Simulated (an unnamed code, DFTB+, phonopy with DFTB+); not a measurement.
**TlB2 (P6/mmm): a ladder of cost for phonons**

Aim: how near do cheap force models come to DFT for the phonons of TlB2 (P6/mmm)?

Main program and level: unnamed code; DFT PBEsol, scalar-relativistic, plane waves, PAW (first level).

The structure was built from a prototype and need not be the compound's stable phase.

## Step 1: Starting point

Symmetry: P6/mmm, No. 191, hexagonal system. Conventional cell: a = 3.000 Å, b = 3.000 Å, c = 3.240 Å, α = 90.00°, β = 90.00°, γ = 120.00°. Nearest to Tl lie 12 B at 2.37 Å. Nearest to B lie 3 B at 1.73 Å and 6 Tl at 2.37 Å. Farther neighbours are not listed.

## Step 2: A probe with smearing

A cheap run with smearing and empty bands tells whether the crystal has a gap, which sets the smearing width and the k meshes later on.

Input file input.yaml:

```yaml
crystal:
  lattice:
    - [3.00000164, 0.0, 0.0]
    - [-1.50000082, 2.59807763, 0.0]
    - [0.0, 0.0, 3.24]
  atoms:
    - { symbol: Tl, position: [0.0, 0.0, 0.0] }
    - { symbol: B, position: [0.33333333, 0.66666667, 0.5] }
    - { symbol: B, position: [0.66666667, 0.33333333, 0.5] }
kpoints:
  mp_grid: { grid: [9, 9, 6] }
hamiltonian:
  xc: pbesol
scf:
  occupations: { method: gaussian, width: 0.1 }
output:
  forces: true
  stress: true
  eigenvalues: true
```

On the command line:

```
$ dft run input.yaml --threads 2 --pin off --max-ram 5120MiB --backend cpu --events-out ev --progress --plain --runs-dir out
```

Numbers of over 12 decimals in the logs are rounded to 6 here.

What it wrote:

```text
Engine: dft, x86_64-unknown-linux-gnu
Pseudopotentials: kind: paw
Pseudopotential: Tl, paw, valence charge 13, recommended cutoff 420 eV (normal), Tl.paw
Pseudopotential: B, paw, valence charge 3, recommended cutoff 420 eV (normal), B.paw
Functional definition: PBEsol
  exchange = pbesol_x
  correlation = pbesol_c
Crystal: 3 atoms, lattice volume = 25.253 Å³
Basis set: ecut = 420 eV, 491 PW (Γ), exchange–correlation on 48×48×48 points (8 copies of the dense FFT grid, shifted against one another)
Bands: 14, of which v1, the nominal top of the filled ones, is band 10 counted from 1 (9 counted from 0)
Symmetry: 24 space group operations
Space group: P6/mmm (ITA 191), of the structure as read, at distance tolerance 2.9e-5 Å
k-points: 48 of 486
Non-local potential: Tl, projectors of the file, l = 0: 2, l = 1: 2, l = 2: 2, l = 3: 1
Non-local potential: B, projectors of the file, l = 0: 2, l = 1: 2, l = 2: 1
[...]
E_core_change = 0.067687  (= ΣΔE_core)
  E_smearing   = -0.003412  (= −TS)
  E_closure    = -0.000000  (closes the sum)
  Σ components = -11595.222104   (vs F -11595.222104, Δ=0.00e0)
--- Forces (eV/Å), atoms counted from 1 ---
  atom   1  Tl    -0.00000000     0.00000000     0.00000000
  atom   2  B      0.00000000    -0.00000000     0.00000000
  atom   3  B     -0.00000000     0.00000000    -0.00000000
  max |Σ_I F_I| component: 9.25e-18 eV/Å
--- Stress (GPa, compression-positive) ---
       95.852859       0.000000      -0.000000
       -0.000000      95.852859       0.000000
       -0.000000       0.000000     138.794936
  P = ⅓ Tr σ = 110.1669 GPa (1101.669 kbar)
--- Band table (eV; the first three rows and the last of 48) ---
  k-point 0: bands = [... 6 lower, 14.3262, 19.2864, 19.2864, 21.0210, 23.1075, 23.1075, 24.9516, 28.3912]
  k-point 1: bands = [... 6 lower, 12.5920, 19.0315, 19.0315, 23.2103, 23.8405, 23.8405, 24.8093, 28.5135]
  k-point 2: bands = [... 6 lower, 9.9161, 18.5411, 18.5411, 24.5539, 25.7124, 25.7124, 27.1591, 28.7268]
  k-point 47: bands = [... 6 lower, 14.8199, 14.8199, 15.9486, 15.9603, 15.9603, 29.3611, 29.9407, 29.9407]
[key lines of the parts left out:]
SCF converged after 7 iterations
Free energy (F): -11595.222104 eV
Fermi energy:    20.966635 eV
```

Run time: 0.6 s. Hardware: 2 threads of Intel Xeon Platinum 8488C (Sapphire Rapids), shared host; peak memory 0.34 GiB.

Worked out from the results:

```yaml
pressure: 110.2 GPa
volume_per_atom: 8.418 Å³
gap_on_the_k_mesh: 0 eV
```

No gap opens on this mesh, so smearing is kept; the start stands at 110 GPa.

## Step 3: Rough relaxation

The start is far from rest, so a first relaxation with loose thresholds takes it most of the way.

Changes to input.yaml since step 2:

```diff
@@ -19 +19,6 @@
   eigenvalues: true
+relax:
+  adjacent_minimum: "off"
+  f_tol: 0.05
+  max_steps: 80
+  cell: { stress_tol: 0.5 }
```

What it wrote:

```text
[...]
Crystal: 3 atoms, lattice volume = 25.253 Å³
Basis set: ecut = 420 eV, 491 PW (Γ), exchange–correlation on 48×48×48 points (8 copies of the dense FFT grid, shifted against one another)
Bands: 14, of which v1, the nominal top of the filled ones, is band 10 counted from 1 (9 counted from 0)
Symmetry: 24 space group operations
[...]
k-points: 48 of 486
[...]
SCF iter   1: F=—  HF=-11595.286035 eV  |F-HF|=—  |Δ(HF+E_count)|=         —  Δρ=2.06e-2  dr2=1.58e-1  ethr=1.77e-3  ⟨swp⟩=5.3  Hψ=3776  notcnv=0
[...]
SCF iter   7: F=-11595.222104 eV  HF=-11595.222104 eV  |F-HF|=1.82e-12  |Δ(HF+E_count)|=  9.59e-10  Δρ=9.82e-7  dr2=8.67e-11  ethr=3.33e-11  ⟨swp⟩=1.8  Hψ=1987  notcnv=0
SCF 1 converged in 7 iterations: F = -11595.222104 eV  dr2 = 8.67e-11
[...]
0.000000      -0.000000      -0.265512
  P = ⅓ Tr σ = -0.1438 GPa (-1.438 kbar)
--- Band table (eV; the first three rows and the last of 48) ---
  k-point 0: bands = [... 6 lower, 5.0618, 5.7917, 11.7523, 11.7523, 17.8271, 17.8271, 19.0987, 20.0000]
  k-point 1: bands = [... 6 lower, 3.3881, 7.7579, 11.7381, 11.7381, 17.9781, 17.9781, 19.0871, 19.1442]
  k-point 2: bands = [... 6 lower, 1.7497, 10.2343, 11.7101, 11.7101, 16.5636, 18.3287, 18.3287, 19.0632]
  k-point 47: bands = [... 6 lower, 5.1966, 6.0589, 7.5554, 9.3447, 9.3447, 16.9121, 16.9121, 18.7099]
--- Relaxed structure (18 steps of the walk, 17 accepted, 2 SCFs on fresh bases) ---
  F+E_penalty+E_count = -11598.87003263 eV   max|allowed force component| = 5.119e-16 eV/Å   (the final SCF, on the basis selected at the relaxed cell)
  cell:  # Å, volume = 39.8846 Å³
    - [3.111321, 0, -2.8060462188514996e-17]
    - [-1.555660, 2.694483, 1.4030231094257495e-17]
    - [-3.030528260624399e-17, 0, 4.757569]
  atoms:
    - { symbol: Tl, position: [0, 0, 0.0] }
    - { symbol: B, position: [0.333333, 0.666667, 0.5] }
    - { symbol: B, position: [0.666667, 0.333333, 0.5] }
[key lines of the parts left out:]
SCF converged after 6 iterations
Free energy (F): -11598.870033 eV
Fermi energy:    10.698656 eV
```

Elapsed: 11 s, on 2 threads; peak memory 0.39 GiB.

The steps of the relaxation:

```csv
step,energy less that of the first step (eV),largest force component (eV/Å),pressure (GPa),volume (Å³)
1,0.0000,0.0000,110.17,25.25
2,-1.5430,0.0000,64.31,27.97
3,-2.4047,0.0000,36.65,30.38
4,-2.8853,0.0000,19.19,32.69
5,-3.1492,0.0000,8.94,34.51
6,-3.2612,0.0000,9.81,34.51
7,-3.3351,0.0000,1.72,36.33
8,-3.3457,0.0000,-0.44,36.87
9,-3.3194,0.0000,-2.87,37.27
10,-3.3480,0.0000,-0.24,36.82
11,-3.3484,0.0000,-0.07,36.78
12*,-3.5444,0.0000,5.49,36.78
13,-3.6060,0.0000,4.17,37.40
14,-3.6359,0.0000,1.22,38.61
15,-3.6388,0.0000,0.14,39.09
16,-3.6404,0.0000,-0.04,39.35
17,-3.6404,0.0000,0.18,40.01
18,-3.6427,0.0000,-0.01,39.60
19,-3.6431,0.0000,-0.11,39.88
20*,-3.6479,0.0000,-0.14,39.88
```

Relaxation steps marked * repeat the geometry before them on a plane-wave basis chosen anew for their cell, so energy and pressure can jump there. Relaxation step 9 was tried and not accepted.

The run keeps the 24 symmetry operations that it works with, so distortions that break them were not tested.

```csv
cell as run,before,after,change
a (Å),3.000,3.111,+3.7 %
b (Å),3.000,3.111,+3.7 %
c (Å),3.240,4.758,+46.8 %
volume (Å³/atom),8.42,13.29,+57.9 %
```

Final coordinates:

```xyz
3
Lattice="3.1113 0.0000 0.0000 -1.5557 2.6945 0.0000 0.0000 0.0000 4.7576" Properties=species:S:1:pos:R:3 pbc="T T T"
Tl    0.0000    0.0000    0.0000
B     0.0000    1.7963    2.3788
B     1.5557    0.8982    2.3788
```

Worked out from the results:

| Item | Value |
| --- | --- |
| pressure | -0.1438 GPa |
| volume per atom | 13.29 Å³ |

## Step 4: Relaxing the cell and atoms

Harmonic phonons need atoms free of forces, and the cell at zero pressure is wanted, so the reference level first brings cell and atoms to rest.

Input file input.yaml:

```yaml
crystal:
  lattice:
    - [3.1113209819, 0.0, 0.0]
    - [-1.5556604909, 2.6944830096, 0.0]
    - [0.0, 0.0, 4.7575694889]
  atoms:
    - { symbol: Tl, position: [0.0, 0.0, 0.0] }
    - { symbol: B, position: [0.3333333333, 0.6666666667, 0.5] }
    - { symbol: B, position: [0.6666666667, 0.3333333333, 0.5] }
kpoints:
  mp_grid: { grid: [15, 15, 8] }
hamiltonian:
  xc: pbesol
scf:
  occupations: { method: gaussian, width: 0.1 }
output:
  forces: true
  stress: true
  eigenvalues: true
  write_density: true
  write_potential: true
  elf: true
  volumetric_format: npy
relax:
  adjacent_minimum: "off"
  f_tol: 0.005
  max_steps: 80
  cell: { stress_tol: 0.05 }
```

What it wrote:

```text
[...]
Crystal: 3 atoms, lattice volume = 39.885 Å³
Basis set: ecut = 420 eV, 759 PW (Γ), exchange–correlation on 48×48×64 points (8 copies of the dense FFT grid, shifted against one another)
Bands: 14, of which v1, the nominal top of the filled ones, is band 10 counted from 1 (9 counted from 0)
Symmetry: 24 space group operations
[...]
k-points: 135 of 1800
[...]
SCF iter   1: F=—  HF=-11598.878130 eV  |F-HF|=—  |Δ(HF+E_count)|=         —  Δρ=6.27e-3  dr2=3.59e-2  ethr=1.77e-3  ⟨swp⟩=5.5  Hψ=10033  notcnv=0
[...]
SCF iter   6: F=-11598.868974 eV  HF=-11598.868974 eV  |F-HF|=2.72e-9  |Δ(HF+E_count)|=   2.64e-7  Δρ=1.10e-5  dr2=2.43e-8  ethr=5.26e-10  ⟨swp⟩=7.4  Hψ=12285  notcnv=0
[...]
SCF 1 converged in 6 iterations: F = -11598.868974 eV  dr2 = 2.43e-8
[...]
relax step   1: F+E_penalty+E_count = -11598.86897401 eV  Δ(F+E_penalty+E_count) = +0.000e0 eV  max|allowed force component| = 4.132e-16 eV/Å  Δτ_max = 0.0000 Å  P = +0.011 GPa  Ω = 39.885 Å³  (6 SCF iters, dr2 threshold 1.00e-7 eV, accepted)
[...]
relax step   2: F+E_penalty+E_count = -11598.86898395 eV  Δ(F+E_penalty+E_count) = -9.936e-6 eV  max|allowed force component| = 7.401e-17 eV/Å  Δτ_max = 0.0000 Å  P = -0.058 GPa  Ω = 39.946 Å³  energy of the carried Pulay correction = -3.826e-5 eV  (6 SCF iters, dr2 threshold 5.14e-8 eV, accepted)
[...]
relax step   4: F+E_penalty+E_count = -11598.86900342 eV  Δ(F+E_penalty+E_count) = -1.947e-5 eV  max|allowed force component| = 8.018e-17 eV/Å  Δτ_max = 0.0000 Å  P = -0.003 GPa  Ω = 39.954 Å³  energy of the carried Pulay correction = -3.543e-5 eV  (6 SCF iters, accepted)
[...]
relax step   5: F+E_penalty+E_count = -11598.86904415 eV  Δ(F+E_penalty+E_count) = -4.073e-5 eV  max|allowed force component| = 8.635e-17 eV/Å  Δτ_max = 0.0000 Å  P = -0.002 GPa  Ω = 39.954 Å³  stress off target by 5.68e-3 GPa  SCF on the basis re-selected at this cell (its energy is not comparable with the rows above)  (8 SCF iters)
[...]
SCF converged after 8 iterations
Free energy (F): -11598.869044 eV
[...]
Internal energy: -11598.861625 eV  (E = F + TS)
E sigma→0 (E₀):  -11598.865335 eV
Entropy (-TS):   -0.007419 eV (-2.473 meV/atom)
Fermi energy:    10.676302 eV
[...]
--- Stress (GPa, compression-positive) ---
       -0.005679       0.000000       0.000000
        0.000000      -0.005679       0.000000
        0.000000       0.000000       0.004833
  P = ⅓ Tr σ = -0.0022 GPa (-0.022 kbar)
--- Band table (eV; the first three rows and the last of 135) ---
  k-point 0: bands = [... 6 lower, 4.9894, 5.7688, 11.7406, 11.7406, 17.8350, 17.8350, 19.1166, 20.0065]
  k-point 1: bands = [... 6 lower, 3.8045, 7.1182, 11.7324, 11.7324, 17.9204, 17.9204, 19.1089, 19.5524]
  k-point 2: bands = [... 6 lower, 2.4868, 8.9196, 11.7131, 11.7131, 17.7956, 18.1466, 18.1466, 19.0898]
  k-point 134: bands = [... 6 lower, 5.1751, 6.0462, 7.5305, 9.3331, 9.3331, 16.8429, 16.8429, 18.6561]
--- Relaxed structure (4 steps of the walk, 3 accepted, 1 SCFs on fresh bases) ---
[...]
cell:  # Å, volume = 39.9538 Å³
    - [3.109440, -2.884992640812531e-11, 0.0]
    - [-1.554720, 2.692854, 0.0]
    - [0.0, 0.0, 4.771596]
  atoms:
    - { symbol: Tl, position: [0, 0, 0.0] }
    - { symbol: B, position: [0.333333, 0.666667, 0.5] }
    - { symbol: B, position: [0.666667, 0.333333, 0.5] }
```

Elapsed: 7.6 s, on 2 threads; peak memory 0.45 GiB.

Step by step:

```csv
step,energy less that of the first step (eV),largest force component (eV/Å),pressure (GPa),volume (Å³)
1,0.0000,0.0000,0.01,39.88
2,0.0000,0.0000,-0.06,39.95
3,0.0000,0.0000,0.23,39.91
4,0.0000,0.0000,0.00,39.95
5*,-0.0001,0.0000,0.00,39.95
```

Relaxation steps marked * repeat the geometry before them on a plane-wave basis chosen anew for their cell, so energy and pressure can jump there. Relaxation step 3 was tried and not accepted.

The run keeps the 24 symmetry operations that it works with, so distortions that break them were not tested.

```csv
"conventional cell, symmetrised",before,after,change
a (Å),3.111,3.109,-0.1 %
b (Å),3.111,3.109,-0.1 %
c (Å),4.758,4.772,+0.3 %
volume (Å³/atom),13.29,13.32,+0.2 %
```

The relaxed structure:

```
Tl B
1.0
     3.10944    0.00000    0.00000
    -1.55472    2.69285    0.00000
     0.00000    0.00000    4.77160
Tl B
1 2
Cartesian
  0.0000 0.0000 0.0000
  0.0000 1.7952 2.3858
  1.5547 0.8976 2.3858
```

Numbers from this step:

| Quantity | Value |
| --- | --- |
| pressure | -0.002175 GPa |
| volume per atom | 13.32 Å³ |

## Step 5: Tight relaxation

Linear response wants forces and stress near zero, so the relaxation is tightened. Mesh or smearing change with it, which can move the cell a little.

Input file input.yaml:

```yaml
crystal:
  lattice:
    - [3.1094396687, 0.0, 0.0]
    - [-1.5547198343, 2.6928537447, 0.0]
    - [0.0, 0.0, 4.7715964936]
  atoms:
    - { symbol: Tl, position: [0.0, 0.0, 0.0] }
    - { symbol: B, position: [0.3333333333, 0.6666666667, 0.5] }
    - { symbol: B, position: [0.6666666667, 0.3333333333, 0.5] }
kpoints:
  mp_grid: { grid: [15, 15, 8] }
hamiltonian:
  xc: pbesol
scf:
  occupations: { method: methfessel_paxton, width: 0.15 }
output:
  forces: true
  stress: true
  eigenvalues: true
relax:
  adjacent_minimum: "off"
  f_tol: 0.001
  max_steps: 60
  cell: { stress_tol: 0.01 }
```

What it wrote:

```text
[...]
Crystal: 3 atoms, lattice volume = 39.954 Å³
Basis set: ecut = 420 eV, 759 PW (Γ), exchange–correlation on 48×48×64 points (8 copies of the dense FFT grid, shifted against one another)
Bands: 14, of which v1, the nominal top of the filled ones, is band 10 counted from 1 (9 counted from 0)
Symmetry: 24 space group operations
[...]
k-points: 135 of 1800
[...]
SCF iter   1: F=—  HF=-11598.874780 eV  |F-HF|=—  |Δ(HF+E_count)|=         —  Δρ=6.37e-3  dr2=3.72e-2  ethr=1.77e-3  ⟨swp⟩=5.2  Hψ=9832  notcnv=0
[...]
SCF iter   6: F=-11598.865626 eV  HF=-11598.865626 eV  |F-HF|=5.07e-9  |Δ(HF+E_count)|=   2.58e-7  S|Δr|=    0.00e0  Δρ=1.08e-5  dr2=2.00e-8  ethr=5.26e-10  ⟨swp⟩=4.0  Hψ=8150  notcnv=0
[...]
SCF 1 converged in 6 iterations: F = -11598.865626 eV  dr2 = 2.00e-8
[...]
relax step   1: F+E_penalty+E_count = -11598.86562596 eV  Δ(F+E_penalty+E_count) = +0.000e0 eV  max|allowed force component| = 9.869e-17 eV/Å  Δτ_max = 0.0000 Å  P = -0.015 GPa  Ω = 39.954 Å³  (6 SCF iters, dr2 threshold 1.00e-7 eV, accepted)
[...]
relax step   2: F+E_penalty+E_count = -11598.86563376 eV  Δ(F+E_penalty+E_count) = -7.798e-6 eV  max|allowed force component| = 2.344e-16 eV/Å  Δτ_max = 0.0000 Å  P = +0.005 GPa  Ω = 39.944 Å³  energy of the carried Pulay correction = +7.419e-6 eV  (4 SCF iters, dr2 threshold 5.92e-10 eV, accepted)
[...]
relax step   3: F+E_penalty+E_count = -11598.86562203 eV  Δ(F+E_penalty+E_count) = +1.172e-5 eV  max|allowed force component| = 2.899e-16 eV/Å  Δτ_max = 0.0000 Å  P = +0.005 GPa  Ω = 39.944 Å³  stress off target by 6.98e-3 GPa  SCF on the basis re-selected at this cell (its energy is not comparable with the rows above)  (4 SCF iters)
basis re-selected at this cell: Δ(F+E_penalty+E_count) = +1.172e-5 eV, ΔP = -0.000 GPa vs the last step (what re-selecting the basis moved, of the pressure what is left beyond the Pulay correction that the steps carried, after the strain that the cell walked since its last selection, with what the two solves' SCF thresholds leave and, on support functions, any second-order correction that the steps lacked; it is no m [...]
SCF converged after 4 iterations
Stability not checked: this state was not tested for a lower state beside it, because cold or Methfessel-Paxton smearing, or corrected tetrahedra, fill the levels in a way that the test cannot read (fill_not_monotonic; see scf.lower_state_search)
Free energy (F): -11598.865622 eV
[...]
Internal energy: -11598.864580 eV  (E = F + TS)
E sigma→0 (E₀):  -11598.865362 eV
Entropy (-TS):   -0.001042 eV (-0.347 meV/atom)
Fermi energy:    10.682092 eV
[...]
--- Stress (GPa, compression-positive) ---
        0.006977       0.000000       0.000000
        0.000000       0.006977       0.000000
        0.000000       0.000000       0.001732
  P = ⅓ Tr σ = 0.0052 GPa (0.052 kbar)
--- Band table (eV; the first three rows and the last of 135) ---
  k-point 0: bands = [... 6 lower, 4.9951, 5.7719, 11.7454, 11.7454, 17.8391, 17.8391, 19.1206, 20.0113]
  k-point 1: bands = [... 6 lower, 3.8086, 7.1229, 11.7372, 11.7372, 17.9247, 17.9247, 19.1128, 19.5613]
  k-point 2: bands = [... 6 lower, 2.4902, 8.9251, 11.7179, 11.7179, 17.8039, 18.1511, 18.1511, 19.0935]
  k-point 134: bands = [... 6 lower, 5.1798, 6.0498, 7.5334, 9.3354, 9.3354, 16.8490, 16.8490, 18.6625]
--- Relaxed structure (2 steps of the walk, 2 accepted, 1 SCFs on fresh bases) ---
[...]
cell:  # Å, volume = 39.9438 Å³
    - [3.109333, -2.8866537617397277e-11, 0.0]
    - [-1.554666, 2.692761, 0.0]
    - [0.0, 0.0, 4.770728]
  atoms:
    - { symbol: Tl, position: [0, 0, 0.0] }
    - { symbol: B, position: [0.333333, 0.666667, 0.5] }
    - { symbol: B, position: [0.666667, 0.333333, 0.5] }
```

Run time: 4.2 s. Hardware: 2 threads; peak memory 0.45 GiB.

Little changed from the start: no atom moved by 0.005 Å and no cell edge by 0.1 %.

Worked out from the results:

```
pressure        : 0.005229 GPa
volume per atom : 13.31 Å³
```

The pressure is down to 0.005 GPa, small enough for phonons.

[end of part 1 of 3]

[Host names and launcher messages were left out of these logs when they were recorded.]

[Logs are printed without paths, hosts, clocks, repeated set-up lines and the standing remarks that a program may print on its own settings, such as how far it seeks lower states.]

[Hosts, paths, dates, database ids (printed as entryN), source tags and the programs' standing remarks are cut or masked in the printed files.]
